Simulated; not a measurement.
## Photoemission of amorphous P2O5

Wanted: XPS lines and valence band of amorphous P2O5, from a random start taken through short hot and cool dynamics.

Calculated with an electronic-structure code; DFT, PBEsol, plane-wave PAW, default files, scalar-relativistic.

This is a report of a sequence of runs, with most program output left out.

**1. Set-up**

The cell holds 42 atoms: 12 P and 30 O. Cell: a = 8.504 Å, b = 8.504 Å, c = 8.504 Å, α = 90.0°, β = 90.0°, γ = 90.0°. How the cell was made: glass; density 2.3 g/cm³; hottest run set to 2200 K; random start, relaxed, three short dynamics runs, relaxed.

**2. Relaxation**

Random starting positions are first pushed apart, with loose settings.

Input file input.yaml:

```yaml
crystal:
  lattice:
    - [8.503513305, 0.0, 0.0]
    - [0.0, 8.503513305, 0.0]
    - [0.0, 0.0, 8.503513305]
  atoms:
    - { symbol: P, position: [0.5381643515, 0.3432708698, 0.3690672398] }
    - { symbol: P, position: [0.3744967656, 0.9874449902, 0.6327562726] }
    - { symbol: P, position: [0.6743239305, 0.3299634554, 0.6799176612] }
    - { symbol: P, position: [0.1229723749, 0.051729232, 0.8501913468] }
    - { symbol: P, position: [0.7852109593, 0.048083487, 0.2074392662] }
    - { symbol: P, position: [0.1222823988, 0.1863363187, 0.4972679127] }
    - { symbol: P, position: [0.7594665768, 0.5398572043, 0.1068800786] }
    - { symbol: P, position: [0.8869644908, 0.4541357016, 0.5392471125] }
[... 30 atom lines left out ...]
    - { symbol: O, position: [0.0875683671, 0.1637575019, 0.1653783401] }
    - { symbol: O, position: [0.1834717959, 0.7263611843, 0.4804130699] }
    - { symbol: O, position: [0.7291948068, 0.0508872216, 0.0426746985] }
    - { symbol: O, position: [0.4068181151, 0.1719382064, 0.1149877032] }
kpoints:
  mp_grid: { grid: [1, 1, 1] }
scf:
  occupations: { method: fermi_dirac, width: 0.1 }
  n_extra_bands: 27
hamiltonian:
  xc: pbesol
  pseudopotentials: { kind: paw }
output:
  forces: true
basis:
  ecutwfc: 320
relax:
  f_tol: 0.2
  max_steps: 25
```

Command:

```sh
dft run input.yaml --threads 8 --pin off --max-ram 40960MiB --backend cuda --events-out ev --progress --plain --runs-dir out
```

Elapsed: 9.4 s, on 1 × NVIDIA GB200 with 8 threads of Arm Neoverse V2, shared host; peak memory 1.1 GiB.

The run stopped without converging, so none of its numbers is a property of the system.

The program's message: “Error: geometry relaxation did not converge after 25 steps: max|allowed force component| = 6.97e-1 eV/Å (threshold 2.0e-1). Raise `relax.max_steps` over both its present limit and 25, loosen `relax.f_ …”

**3. Dynamics at 2200 K**

A short run with the thermostat set to 2200 K, starting from rest and too brief to equilibrate, lets the random network rearrange; the cutoff and mesh are cut down, since only a plausible structure is wanted. It starts from the last accepted geometry of the run before, which hadn't met its force target.

Input file input.yaml:

```yaml
crystal:
  lattice:
    - [8.503513305, 0.0, 0.0]
    - [0.0, 8.503513305, 0.0]
    - [0.0, 0.0, 8.503513305]
  atoms:
    - { symbol: P, position: [0.46699533, 0.32153733, 0.31492513] }
    - { symbol: P, position: [0.42016116, 1.03316955, 0.7452228] }
    - { symbol: P, position: [0.60721949, 0.27614139, 0.63576451] }
    - { symbol: P, position: [0.09882809, 0.09736587, 0.83315892] }
    - { symbol: P, position: [0.76620919, 0.17825303, 0.17455221] }
    - { symbol: P, position: [0.12501644, 0.1059161, 0.48991362] }
    - { symbol: P, position: [0.6279254, 0.6100308, 0.20746731] }
    - { symbol: P, position: [0.89502759, 0.47175466, 0.50579541] }
[... 30 atom lines left out ...]
    - { symbol: O, position: [0.09781992, 0.10433335, 0.04504703] }
    - { symbol: O, position: [0.23653706, 0.80354952, 0.50384692] }
    - { symbol: O, position: [0.65411846, 0.03961751, 0.1355328] }
    - { symbol: O, position: [0.50445937, 0.30632891, -0.00147551] }
kpoints:
  mp_grid: { grid: [1, 1, 1] }
scf:
  occupations: { method: fermi_dirac, width: 0.1 }
  n_extra_bands: 27
hamiltonian:
  xc: pbesol
  pseudopotentials: { kind: paw }
output:
  forces: true
basis:
  ecutwfc: 320
md:
  timestep: 1.5
  n_steps: 150
  ensemble: nvt_langevin
  temperature: 2200
  seed: 2
```

Elapsed: 41 s, on 1 × NVIDIA GB200 with 8 threads; peak memory 1.1 GiB.

The trajectory, sampled:

```tsv
time (fs)	T (K)	potential (meV/atom)
0.0	0	0.0
15.0	537	22.2
30.0	832	50.0
45.0	947	93.3
60.0	1062	129.7
75.0	1103	164.6
90.0	1500	143.7
105.0	1506	155.5
120.0	1584	160.1
135.0	1326	203.2
150.0	1307	198.4
165.0	1880	141.6
180.0	1728	191.3
195.0	2431	131.1
210.0	2304	114.5
225.0	2584	91.4
```

Mean square displacement at the end: P 0.41 Å², O 1.1 Å².

From the last frames. Table of pair distribution g(r) by r; read off at these points:

```tsv
r (Å)	O–O	O–P	P–P
0.04	0	0	0
0.19	0	0	0
0.33	0	0	0
0.48	0	0	0
0.71	0	0	0
0.86	0	0	0
1.00	0	0	0
1.15	0.549	0	0
1.30	0.862	0	0
1.45	0.434	3.47	0
1.60	0.0714	5.00	0
1.75	0.0597	2.02	0
1.97	0.0940	0.646	0
2.12	0.325	0.965	0.762
2.27	0.532	0.488	0.443
2.42	1.59	0.351	0
2.57	1.75	0.277	0.173
2.72	1.78	0.650	1.39
2.86	1.96	0.751	0.696
3.09	0.996	1.05	1.08
3.24	0.593	1.07	1.42
3.39	1.00	0.996	1.49
3.46	1.43	0.992	1.62
3.53	1.08	0.877	1.10
3.68	0.606	1.08	1.18
3.83	1.03	0.995	1.40
3.98	0.657	1.14	1.15
4.20	0.868	1.25	1.10
4.35	0.983	1.13	0.783
4.43	1.41	1.17	0.524
4.50	1.37	1.14	0.394
4.65	1.24	1.01	0.739
4.80	0.912	0.932	1.34
4.95	0.910	0.951	0.886
5.10	0.949	0.853	0.967
5.25	0.983	0.664	1.04
5.47	1.01	1.10	0.763
5.62	0.706	1.23	1.48
5.77	0.852	0.934	0.927
5.92	0.924	1.21	1.17
```

Beyond half the shortest lattice vector, 4.3 Å, g(r) counts periodic images.

Numbers from this step:

```yaml
free_energy: -25652.2456 eV
energy_at_zero_smearing: -25651.9870 eV
smearing_term_ts: 0.5172 eV
fermi_energy: 2.719 eV
gap_by_band_count: 0.2452 eV
symmetry_operations: 1
```

**4. Dynamics at 1210 K**

A short run with the thermostat set to 1210 K, starting from rest and too brief to equilibrate, lets it settle further; the cutoff and mesh are cut down, since only a plausible structure is wanted.

Input file input.yaml:

```yaml
crystal:
  lattice:
    - [8.503513305, 0.0, 0.0]
    - [0.0, 8.503513305, 0.0]
    - [0.0, 0.0, 8.503513305]
  atoms:
    - { symbol: P, position: [0.3847935867, 0.2837304483, 0.3760967551] }
    - { symbol: P, position: [0.4062726037, 1.0421714963, 0.6958843931] }
    - { symbol: P, position: [0.617239972, 0.3051556713, 0.6309774863] }
    - { symbol: P, position: [0.0138424885, 0.0870672505, 0.8728240265] }
    - { symbol: P, position: [0.667755849, 0.1856412071, 0.1615100703] }
    - { symbol: P, position: [0.086574797, 0.0638620914, 0.4466669389] }
    - { symbol: P, position: [0.5062981382, 0.5447508931, 0.1356288122] }
    - { symbol: P, position: [0.9728195363, 0.5123947149, 0.520046986] }
[... 30 atom lines left out ...]
    - { symbol: O, position: [0.0404349769, 0.2156575592, 0.0623256881] }
    - { symbol: O, position: [0.1551913857, 0.8940049856, 0.5054250543] }
    - { symbol: O, position: [0.6904082885, 0.0077081464, 0.1610407835] }
    - { symbol: O, position: [0.4791812105, 0.3454461747, -0.0006461974] }
kpoints:
  mp_grid: { grid: [1, 1, 1] }
scf:
  occupations: { method: fermi_dirac, width: 0.1 }
  n_extra_bands: 27
hamiltonian:
  xc: pbesol
  pseudopotentials: { kind: paw }
output:
  forces: true
basis:
  ecutwfc: 320
md:
  timestep: 1.5
  n_steps: 120
  ensemble: nvt_langevin
  temperature: 1210
  seed: 2
```

Wall time 33 s (1 × NVIDIA GB200 with 8 threads); peak memory 1 GiB.

Rows from the run:

```tsv
time (fs)	T (K)	potential (meV/atom)
0.0	0	0.0
12.0	1079	-114.7
24.0	1522	-161.5
36.0	1390	-142.4
48.0	1480	-173.0
60.0	1507	-167.8
72.0	1495	-173.7
84.0	1505	-197.5
96.0	1786	-244.1
108.0	1706	-265.7
120.0	1979	-289.8
132.0	1680	-318.8
144.0	1770	-363.2
156.0	1914	-420.2
168.0	1610	-397.6
180.0	1621	-437.1
```

Mean square displacement at the end: P 0.64 Å², O 1.3 Å².

From the last frames. The pair distribution g(r) by r; read off at these points:

```tsv
r (Å)	O–O	O–P	P–P
0.04	0	0	0
0.26	0	0	0
0.41	0	0	0
0.63	0	0	0
0.86	0	0	0
1.08	0	0	0
1.23	0.363	0	0
1.45	0	3.80	0
1.67	0.0652	5.46	0
1.90	0	0.698	0
2.05	0.0436	0.436	0
2.27	0.745	0.222	0
2.49	2.12	0.294	0
2.64	3.27	0.491	0
2.86	0.935	0.473	0.974
3.09	0.728	1.05	2.27
3.16	1.33	0.936	2.28
3.31	0.683	1.08	0.937
3.46	1.02	0.992	0.858
3.68	0.821	1.50	0.252
3.91	0.826	1.45	0.823
4.06	0.722	1.06	0.972
4.28	0.808	0.948	0.374
4.43	1.23	0.955	1.17
4.50	1.03	0.992	1.41
4.72	1.08	0.696	1.38
4.87	1.25	0.808	1.01
5.10	1.13	1.05	0.923
5.32	0.936	0.904	1.45
5.54	1.25	0.936	1.60
5.69	0.851	0.966	0.846
5.92	0.830	1.00	1.34
```

Beyond half the shortest lattice vector, 4.3 Å, g(r) counts periodic images.

This step gave:

* free energy: -25670.6041 eV
* energy at zero smearing: -25670.3782 eV
* smearing term TS: 0.4517 eV
* Fermi energy: 2.453 eV
* gap by band count: 0.1321 eV

**5. Dynamics at 300 K**

A short run with the thermostat set to 300 K, starting from rest and too brief to equilibrate, lets it settle further; the cutoff and mesh are cut down, since only a plausible structure is wanted.

Input file input.yaml:

```yaml
crystal:
  lattice:
    - [8.503513305, 0.0, 0.0]
    - [0.0, 8.503513305, 0.0]
    - [0.0, 0.0, 8.503513305]
  atoms:
    - { symbol: P, position: [0.3518988511, 0.326657053, 0.3903386436] }
    - { symbol: P, position: [0.5160948304, 1.0565764364, 0.6626773959] }
    - { symbol: P, position: [0.6809909363, 0.3569309042, 0.6811137799] }
    - { symbol: P, position: [0.0163908248, 0.0297586894, 0.9276607778] }
    - { symbol: P, position: [0.6602852476, 0.2505017649, 0.2423534659] }
    - { symbol: P, position: [0.0532361371, -0.0357821606, 0.3936573513] }
    - { symbol: P, position: [0.4321060857, 0.4758576547, 0.0810838192] }
    - { symbol: P, position: [0.9131123407, 0.511391914, 0.4605606336] }
[... 30 atom lines left out ...]
    - { symbol: O, position: [-0.0131505492, 0.2071580366, 0.0968657827] }
    - { symbol: O, position: [0.1324999381, 0.8355700503, 0.4912318902] }
    - { symbol: O, position: [0.5759582168, 0.0662234998, 0.0434484685] }
    - { symbol: O, position: [0.3637957817, 0.3342984099, -0.0116942239] }
kpoints:
  mp_grid: { grid: [1, 1, 1] }
scf:
  occupations: { method: fermi_dirac, width: 0.1 }
  n_extra_bands: 27
hamiltonian:
  xc: pbesol
  pseudopotentials: { kind: paw }
output:
  forces: true
basis:
  ecutwfc: 320
md:
  timestep: 1.5
  n_steps: 80
  ensemble: nvt_langevin
  temperature: 300
  seed: 2
```

It took 23 s on 1 × NVIDIA GB200 with 8 threads; peak memory 1.1 GiB; 39 s of CPU time.

The trajectory, sampled:

```tsv
time (fs)	T (K)	potential (meV/atom)
0.0	0	0.0
9.0	571	-72.8
15.0	701	-94.0
24.0	826	-124.1
33.0	754	-133.0
39.0	717	-137.4
48.0	826	-166.1
57.0	609	-151.1
63.0	615	-154.9
72.0	699	-176.3
81.0	809	-203.0
87.0	848	-215.0
96.0	720	-208.0
105.0	669	-214.4
111.0	717	-228.1
120.0	637	-234.0
```

Mean square displacement at the end: P 0.19 Å², O 0.29 Å².

From the last frames. The pair distribution g(r) by r; read off at these points:

```tsv
r (Å)	O–O	O–P	P–P
0.04	0	0	0
0.19	0	0	0
0.33	0	0	0
0.48	0	0	0
0.71	0	0	0
0.86	0	0	0
1.00	0	0	0
1.15	0	0	0
1.30	0.969	0	0
1.45	0	6.07	0
1.60	0.500	10.9	0
1.75	0	1.57	0
1.97	0.0470	0	0
2.12	0	0.305	0
2.27	0.319	0	0
2.42	2.75	0.469	0
2.57	3.19	0.416	0
2.72	1.54	0.310	1.55
2.86	1.20	0.306	3.48
3.09	0.824	1.03	0.838
3.24	1.29	1.16	0.218
3.39	0.558	0.936	0.498
3.53	0.673	0.841	0
3.68	0.970	0.993	0.757
3.83	0.535	1.66	0.855
3.98	0.553	1.20	0.865
4.20	1.12	1.06	0.646
4.35	0.993	1.07	0.663
4.50	1.07	0.834	0.113
4.65	1.50	0.887	1.16
4.80	1.01	0.734	1.73
4.87	1.37	1.05	1.01
4.95	1.000	0.746	0.979
5.10	0.977	0.607	1.10
5.25	1.17	0.888	0.747
5.47	0.880	1.07	0.534
5.62	0.984	1.05	0.724
5.77	1.05	1.04	1.10
5.92	0.841	1.23	0.946
```

Beyond half the shortest lattice vector, 4.3 Å, g(r) counts periodic images.

Numbers from this step:

* free energy: -25680.4322 eV
* energy at zero smearing: -25680.2995 eV
* smearing term TS: 0.2654 eV
* Fermi energy: 2.626 eV
* gap by band count: 0.1823 eV

**6. Relaxing the atoms**

The quenched cell is relaxed to a local minimum.

Input file input.yaml:

```yaml
crystal:
  lattice:
    - [8.503513305, 0.0, 0.0]
    - [0.0, 8.503513305, 0.0]
    - [0.0, 0.0, 8.503513305]
  atoms:
    - { symbol: P, position: [0.3565724819, 0.2960541903, 0.3385188024] }
    - { symbol: P, position: [0.5099720442, 1.0519030686, 0.6758939231] }
    - { symbol: P, position: [0.6914833734, 0.3398303683, 0.6825314173] }
    - { symbol: P, position: [-0.0197118826, -0.0243998412, 1.0393423947] }
    - { symbol: P, position: [0.6603270909, 0.2325601236, 0.1663939278] }
    - { symbol: P, position: [0.0383519624, -0.0296191593, 0.3926899361] }
    - { symbol: P, position: [0.4235709306, 0.4614875977, 0.0550346952] }
    - { symbol: P, position: [0.8922034044, 0.5056422948, 0.4550391172] }
[... 30 atom lines left out ...]
    - { symbol: O, position: [-0.0040634439, 0.1793474971, 0.0796197387] }
    - { symbol: O, position: [0.0402636875, 0.8105132042, 0.4590387319] }
    - { symbol: O, position: [0.5824446591, 0.1085718382, 0.0305656938] }
    - { symbol: O, position: [0.320408478, 0.3254848927, -0.0062046351] }
kpoints:
  mp_grid: { grid: [2, 2, 2] }
scf:
  occupations: { method: fermi_dirac, width: 0.03 }
  n_extra_bands: 29
hamiltonian:
  xc: pbesol
  pseudopotentials: { kind: paw }
output:
  forces: true
relax:
  f_tol: 0.05
  max_steps: 60
```

It took 32 s on 1 × NVIDIA GB200 with 8 threads; peak memory 1.2 GiB; 1.9 min of CPU time.

Relaxation path (22 of 28):

```tsv
step	energy less that of the first step (eV)	largest force component (eV/Å)
1	0.0000	5.0206
3	-3.2848	1.0145
7	-4.6879	0.6643
9	-5.5012	1.4106
11	-6.1477	0.9015
13	-6.4540	1.5142
17	-6.8319	0.3065
19	-6.8968	0.3193
21	-6.9384	0.2012
25	-6.9637	0.1027
27	-6.9721	0.0912
29	-6.9819	0.2187
31	-6.9920	0.1324
35	-7.0553	0.6616
37	-7.1241	1.5660
39	-7.2962	0.4633
43	-7.4016	0.3981
45	-7.4555	0.4267
47	-7.5267	0.3256
49	-7.5757	0.2190
53	-7.5927	0.0573
55	-7.5943	0.0311
```

Relaxation step 37 was tried and not accepted.

The atoms that moved most (Å):

```tsv
atom	dx	dy	dz	length
O22	0.864	-0.829	1.076	1.610
O36	-0.047	-1.531	0.474	1.604
O39	1.306	-0.553	-0.360	1.463
O19	-1.242	0.006	-0.683	1.417
O26	-1.137	-0.120	-0.751	1.368
O40	-0.174	-1.098	-0.712	1.320
O18	0.189	0.973	0.846	1.303
O41	0.752	0.940	0.434	1.280
```

Numbers from this step:

| Item | Value |
| --- | --- |
| free energy | -25695.4157 eV |
| energy at zero smearing | -25695.3864 eV |
| smearing term TS | 0.05848 eV |
| Fermi energy | 2.402 eV |

The relaxation ends 181 meV an atom lower, with a largest force component of 0.031 eV/Å.

(Continued in part 2 of 2.)

[Logs are printed without paths, hosts, clocks, repeated set-up lines and the standing remarks that a program may print on its own settings, such as how far it seeks lower states.]

[Hosts, paths, dates, database ids (printed as entryN), source tags and the programs' standing remarks are cut or masked in the printed files.]

[Maps of the electrostatic potential energy from the program leave out the sawtooth potential of an applied field or a dipole correction, so their vacuum need not be flat; work functions include it.]
